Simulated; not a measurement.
**5-layer 2H-WSSe (2H stacking) in a perpendicular field**

Wanted: the out-of-plane response of the 5-layer 2H-WSSe (2H stacking). A positive field points along +c.

Program: an electronic-structure code. Level of theory: plane-wave DFT, PBE-D3(BJ), built-in PAW. Results are calculated unless marked as measured.

Most raw output is cut from this account.

### Step 1. Starting point

The cell holds 15 atoms: 5 Se, 5 W and 5 S. Its edges and angles: a = 3.250 Å, b = 3.250 Å, c = 91.424 Å, α = 90.0°, β = 90.0°, γ = 120.0°. Regions: layer 1: 2H-WSSe, 3 atoms (1 Se, 1 W and 1 S); layer 2: 2H-WSSe, 3 atoms (1 Se, 1 W and 1 S); layer 3: 2H-WSSe, 3 atoms (1 Se, 1 W and 1 S); layer 4: 2H-WSSe, 3 atoms (1 Se, 1 W and 1 S); layer 5: 2H-WSSe, 3 atoms (1 Se, 1 W and 1 S). Vacuum lies along c.

As a file:

```cif
data_structure
_symmetry_space_group_name_H-M 'P 1'
_symmetry_Int_Tables_number 1
_cell_length_a 3.2500
_cell_length_b 3.2500
_cell_length_c 91.4241
_cell_angle_alpha 90.000
_cell_angle_beta 90.000
_cell_angle_gamma 120.000
_cell_volume 836.29
loop_
_atom_site_label
_atom_site_type_symbol
_atom_site_fract_x
_atom_site_fract_y
_atom_site_fract_z
_atom_site_occupancy
Se1 Se 0.33333 0.66667 0.33470 1
W2 W 0.00000 0.00000 0.35560 1
S3 S 0.33333 0.66667 0.37413 1
Se4 Se 0.00000 0.00000 0.40749 1
W5 W 0.33333 0.66667 0.42839 1
S6 S 0.00000 0.00000 0.44692 1
Se7 Se 0.33333 0.66667 0.48029 1
W8 W 0.00000 0.00000 0.50118 1
S9 S 0.33333 0.66667 0.51971 1
Se10 Se 0.00000 0.00000 0.55308 1
W11 W 0.33333 0.66667 0.57398 1
S12 S 0.00000 0.00000 0.59251 1
Se13 Se 0.33333 0.66667 0.62587 1
W14 W 0.00000 0.00000 0.64677 1
S15 S 0.33333 0.66667 0.66530 1
```

### Step 2. Relaxation

The starting cell is a guess, so the in-plane lattice and the atoms are relaxed first, with the slab cut off from its images along the normal.

Input file input.yaml:

```yaml
crystal:
  lattice:
    - [3.25, 0.0, 0.0]
    - [-1.625, 2.8145825623, 0.0]
    - [0.0, 0.0, 91.424064044]
  atoms:
    - { symbol: Se, position: [0.3333333333, 0.6666666667, 0.3347040007] }
    - { symbol: W, position: [0.0, 0.0, 0.3556035304] }
    - { symbol: S, position: [0.3333333333, 0.6666666667, 0.3741335847] }
    - { symbol: Se, position: [0.0, 0.0, 0.4074946044] }
    - { symbol: W, position: [0.3333333333, 0.6666666667, 0.428394134] }
    - { symbol: S, position: [0.0, 0.0, 0.4469241883] }
    - { symbol: Se, position: [0.3333333333, 0.6666666667, 0.480285208] }
    - { symbol: W, position: [0.0, 0.0, 0.5011847376] }
    - { symbol: S, position: [0.3333333333, 0.6666666667, 0.519714792] }
    - { symbol: Se, position: [0.0, 0.0, 0.5530758117] }
    - { symbol: W, position: [0.3333333333, 0.6666666667, 0.5739753413] }
    - { symbol: S, position: [0.0, 0.0, 0.5925053956] }
    - { symbol: Se, position: [0.3333333333, 0.6666666667, 0.6258664153] }
    - { symbol: W, position: [0.0, 0.0, 0.6467659449] }
    - { symbol: S, position: [0.3333333333, 0.6666666667, 0.6652959993] }
  periodic: [true, true, false]
kpoints:
  mp_grid: { grid: [12, 12, 1] }
hamiltonian:
  xc: pbe
  dispersion: d3bj
scf:
  occupations: { method: fermi_dirac, width: 0.05 }
  convergence: { dr2_threshold: 1.0e-09 }
relax:
  f_tol: 0.004
  max_steps: 90
  cell: {}
output:
  write_potential: true
  write_density: true
  volumetric_format: npy
```

Launch:

```
$ dft run input.yaml --threads 4 --pin off --max-ram 16384MiB --backend cpu --events-out ev --progress --plain --runs-dir out
```

Run time: 26 min. Hardware: 4 threads of Arm Neoverse V1, shared host; peak memory 2.9 GiB; 1.7 h of CPU time.

Relaxation path:

```
step  energy less that of the first step (eV)  largest force component (eV/Å)  volume (Å³)
   1                                   0.0000                          2.6795       836.29
   2                                  -2.4895                          1.0124       816.12
   3                                  -2.6112                          0.1463       820.10
   4                                  -2.6492                          0.1055       814.84
   5                                  -2.6881                          0.0821       820.86
   6                                  -2.7103                          0.0529       816.83
   7                                  -2.7090                          0.0851       820.53
   8                                  -2.7145                          0.0286       819.24
   9                                  -2.7099                          0.0488       819.62
  10                                  -2.7151                          0.0078       819.14
  11                                  -2.7151                          0.0054       819.03
  12                                  -2.7151                          0.0036       819.11
  13                                  -2.7151                          0.0014       819.14
 14*                                  -2.7141                          0.0013       819.14
```

Relaxation steps marked * repeat the geometry before them on a plane-wave basis chosen anew for their cell, so energy and pressure can jump there. Relaxation steps 7, 9 were tried and not accepted.

The run keeps the 6 symmetry operations that it works with, so distortions that break them were not tested.

```
cell as run  before  after  change
      a (Å)   3.250  3.216  -1.0 %
      b (Å)   3.250  3.216  -1.0 %
```

The atoms that moved most (Å, along periodic axes as changes of fractional coordinates times the final cell, across vacuum about the mean position):

```
atom     dx     dy      dz  length
 Se1  0.000  0.000   1.027   1.027
 S15  0.000  0.000  -1.020   1.020
 W14  0.000  0.000  -0.869   0.869
  W2  0.000  0.000   0.837   0.837
  S3  0.000  0.000   0.685   0.685
Se13  0.000  0.000  -0.676   0.676
 Se4  0.000  0.000   0.606   0.606
 S12  0.000  0.000  -0.591   0.591
```

This step gave:

- energy at zero smearing: -83796.1947 eV

The lattice constant a goes from 3.250 to 3.216 Å.

### Step 3. Single point, field 0, start network

A sawtooth potential applies the field, turning back in the middle of the vacuum. With the dipole correction the typed value is the field outside the slab. The induced dipole is small, so the SCF threshold is tight.

The cell differs from the one that the last finished run ended in (c 91.424 → 46.177 Å).

Input file input.yaml:

```yaml
crystal:
  lattice:
    - [3.2164991399, 0.0, 0.0]
    - [-1.60824957, 2.7855699664, 0.0]
    - [0.0, 0.0, 46.1772109878]
  atoms:
    - { symbol: Se, position: [0.3333333333, 0.6666666667, 0.1949013335] }
    - { symbol: W, position: [0.0, 0.0, 0.2321674044] }
    - { symbol: S, position: [0.3333333333, 0.6666666667, 0.2655608512] }
    - { symbol: Se, position: [0.0, 0.0, 0.3299032212] }
    - { symbol: W, position: [0.3333333333, 0.6666666667, 0.3671234314] }
    - { symbol: S, position: [0.0, 0.0, 0.4004846147] }
    - { symbol: Se, position: [0.3333333333, 0.6666666667, 0.4648270832] }
    - { symbol: W, position: [0.0, 0.0, 0.5020406331] }
    - { symbol: S, position: [0.3333333333, 0.6666666667, 0.5353984206] }
    - { symbol: Se, position: [0.0, 0.0, 0.5997032093] }
    - { symbol: W, position: [0.3333333333, 0.6666666667, 0.6369197729] }
    - { symbol: S, position: [0.0, 0.0, 0.6702620297] }
    - { symbol: Se, position: [0.3333333333, 0.6666666667, 0.7344720452] }
    - { symbol: W, position: [0.0, 0.0, 0.7716794159] }
    - { symbol: S, position: [0.3333333333, 0.6666666667, 0.8050986665] }
kpoints:
  mp_grid: { grid: [18, 18, 1] }
  band_path:
    path: [[0, 0, 0], [0.5, 0, 0], [0.33333333, 0.33333333, 0], [0, 0, 0]]
    npoints: 16
hamiltonian:
  xc: pbe
  dispersion: d3bj
scf:
  occupations: { method: fermi_dirac, width: 0.02585 }
  convergence: { dr2_threshold: 1.0e-10 }
efield:
  axis: 3
  dipole_correction: true
  ramp_position: 0.97
  ramp_width: 0.06
  amplitude: 0
output:
  dos: { projected: true, e_range: [-6, 5] }
  write_potential: true
  write_density: true
  volumetric_format: npy
  elf: true
```

Wall time 3 min (4 threads); peak memory 2.5 GiB.

Numbers from this step:

```yaml
energy_at_zero_smearing: -83796.1975 eV
work_function_upper_face: 5.643 eV
work_function_lower_face: 3.360 eV
dipole_along_the_normal: -0.1131 e·Å
step_between_the_vacuum_levels: 2.283 eV
```

Running mean over a fixed 2.7 Å (it still follows the layers) of the planar mean; the ramp of the sawtooth is left out. The electron's electrostatic potential energy less the Fermi level by z:

```
z (Å)  electron's electrostatic potential energy less the Fermi level (eV)
    4                                                                 3.36
    5                                                                 3.36
    6                                                                 3.31
    7                                                                 2.29
    8                                                                -1.27
    9                                                                -5.80
   10                                                                -11.2
   11                                                                -12.0
   12                                                                -8.90
   13                                                                -2.95
   14                                                                -1.53
   15                                                                -4.04
   16                                                                -10.2
   17                                                                -11.5
   18                                                                -10.1
   19                                                                -3.39
   20                                                                -1.30
   21                                                                -2.70
   22                                                                -8.73
   23                                                                -10.9
   24                                                                -10.9
   25                                                                -4.23
   26                                                                -1.21
   27                                                                -1.60
   28                                                                -6.88
   29                                                                -10.4
   30                                                                -11.0
   31                                                                -5.42
   32                                                                -1.18
   33                                                               -0.662
   34                                                                -4.84
   35                                                                -9.76
   36                                                                -10.5
   37                                                                -6.59
   38                                                               -0.371
   39                                                                 4.28
   40                                                                 5.58
   41                                                                 5.64
   42                                                                 5.64
```

The density of states has structure finer than the step of the table below, so its rows give means over 0.25 eV, whole bins alone (the curve runs from -6 to 1.99 eV). Peaks (eV: height): -5.560: 27.3, -4.810: 18.6, -4.320: 27.0, -3.520: 16.6, -2.280: 17.8, 1.690: 22.6, 1.910: 16.9.

Density of states against energy, zero at the Fermi level; means over each step:

energy (eV), density of states (states/eV a cell) and a bar:
```
    -5.75        8.9 ###################
    -5.50       12.0 ##########################
    -5.25       11.3 ########################
    -5.00       10.2 ######################
    -4.75       11.8 #########################
    -4.50       12.1 ##########################
    -4.25       13.4 #############################
    -4.00       11.0 ########################
    -3.75       11.3 ########################
    -3.50       13.6 ##############################
    -3.25       13.1 ############################
    -3.00       11.8 #########################
    -2.75       12.2 ##########################
    -2.50       11.9 ##########################
    -2.25       12.6 ###########################
    -2.00       11.1 ########################
    -1.75        9.9 #####################
    -1.50        8.0 #################
    -1.25        6.2 ############
    -1.00        4.5 #########
    -0.75        4.5 #########
    -0.50        2.1 ###
    -0.25        0.9 
     0.00        0.8 
     0.25        2.4 ####
     0.50        3.1 #####
     0.75        5.3 ##########
     1.00        8.5 ##################
     1.25       11.1 ########################
     1.50       12.1 ##########################
     1.75       13.7 ##############################
```

Projected DOS per atom over height of the atomic layer and energy from the Fermi level. Layers: Se W S Se W S Se W S Se W S Se W S from below.

Ten even steps from '0' (0.00 states/eV) to '9' (2.86 states/eV), each cell a mean:
```
141172292161130
161292151140000
292151140010000
261130010000000
150000000000000
000000000000000
000000000000020
000000000010162
000000010141121
000020141141321
010151141221422
141131221432524
141221432423122
221432423222122
432423222132233
423222122233223
323132233223112
122233223222334
233223122233111
333122233212111
212233222112333
233222112222221
```
Columns: height of the atomic layer (Å) from 9 to 37.2 (not evenly spaced); rows upwards: energy from the Fermi level (eV) from -5.96 to 1.96.

The electronic bands at the labelled points (eV, zero at the Fermi level):

```
  point  band 87  band 88  band 89  band 90  band 91  band 92  band 93  band 94
      Γ    -1.01    -0.71    -0.40     0.05     1.27     1.27     1.54     1.54
halfway    -1.71    -1.66    -1.40    -0.96     0.32     0.84     0.84     1.20
      M    -1.55    -1.54    -1.06    -1.05     1.08     1.32     1.48     1.78
halfway    -1.66    -1.31    -0.95    -0.47     0.75     1.15     1.50     1.63
      K    -1.30    -0.95    -0.60    -0.12     0.15     0.55     0.90     1.12
halfway    -1.66    -1.53    -1.31    -0.83     0.02     0.50     0.85     0.94
      Γ    -1.01    -0.71    -0.40     0.05     1.27     1.27     1.54     1.54
```

ELF in the ca plane at fractional y = 0.667, with atoms of Se and S and W within 0.2 Å of it. It is the smooth field of the valence electrons, not physical close to the nuclei.

Ten even steps from '0' (0.00) to '9' (0.91), each cell a mean:
```
00000000000012334312321332100377776533357887
00000000000001233212321222100378776533357887
00000000001356777632224677630146776323236776
00000000024789877753247888972013443356633432
00000000136899734763247525994001222563662210
00000000136899723663257415995000122562562210
00000000025799877763247878982012343367633431
00000000001467777642225788740146665323235665
```
Columns run along c (16.0 Å, from fractional 0.08 to 0.42 of the cell), rows up along a (3.2 Å). Atoms in or near the plane, at fractional coordinates: Se at (0.19, 0.33), S at (0.27, 0.33), W at (0.37, 0.33).

Electrostatic potential energy in the ca plane at fractional y = 0.667, with atoms of Se and S and W within 0.2 Å of it. With pseudopotentials it is smooth inside the atoms' cores, unlike the true potential.

Ten even steps from '0' (-36 eV) to '9' (12 eV), each cell a mean:
```
99999999999999999875567899999997668888888778
99999999999999999875467899999987668888888778
99999999999999877887678878999998788766678889
99999999999997555588887423699999988510147899
99999999999985676478885121389999997200016899
99999999999985676478884121389999997200016899
99999999999996555578886312699999987400047899
99999999999998766787778777899998888764578889
```
Columns run along c (16.0 Å, from fractional 0.08 to 0.42 of the cell; values clipped at the 3rd and 97th percentile), rows up along a (3.2 Å). Atoms in or near the plane, at fractional coordinates: Se at (0.19, 0.33), S at (0.27, 0.33), W at (0.37, 0.33).

Valence density in the ca plane at fractional y = 0.667, with atoms of Se and S and W within 0.2 Å of it. It is the smooth field of the valence electrons, not physical close to the nuclei.

Values in e/Å³, 5 rows by 16 columns, each cell a mean:
```
 0  0  0  0  0  0  0  1  0  0  0  0  0  0  0  0
 0  0  0  0  0  0  0  0  0  0  0  0  0  1  0  0
 0  0  0  0  0  7  1  0  1  1  0  0  1  4  1  0
 0  0  0  0  0 15  2  0  1  1  0  0  1  5  2  0
 0  0  0  0  0  1  1  0  1  0  0  0  0  1  1  0
```
Columns run along c (16.0 Å, from fractional 0.08 to 0.42 of the cell), rows up along a (3.2 Å). Atoms in or near the plane, at fractional coordinates: Se at (0.19, 0.33), S at (0.27, 0.33), W at (0.37, 0.33).

The work function of the upper face is 5.64 eV.

### Step 4. Single point, field 0.1 V/Å

input.yaml, as its differences from that of step 3:

```diff
@@ -37,5 +37,4 @@
   ramp_width: 0.06
-  amplitude: 0
+  amplitude: 0.1
 output:
-  dos: { projected: true, e_range: [-6, 5] }
   write_potential: true
@@ -43,2 +42 @@
   volumetric_format: npy
-  elf: true
```

It took 3.8 min on 4 threads; peak memory 2.3 GiB; 15 min of CPU time.

The dipole is 0.0361 e·Å, 0.149 e·Å from its value without field.

[end of part 1 of 2]

[Logs are printed without paths, hosts, clocks, repeated set-up lines and the standing remarks that a program may print on its own settings, such as how far it seeks lower states.]

[Hosts, paths, dates, database ids (printed as entryN), source tags and the programs' standing remarks are cut or masked in the printed files.]

[Maps of the electrostatic potential energy from the program leave out the sawtooth potential of an applied field or a dipole correction, so their vacuum need not be flat; planar profiles and work functions include it.]
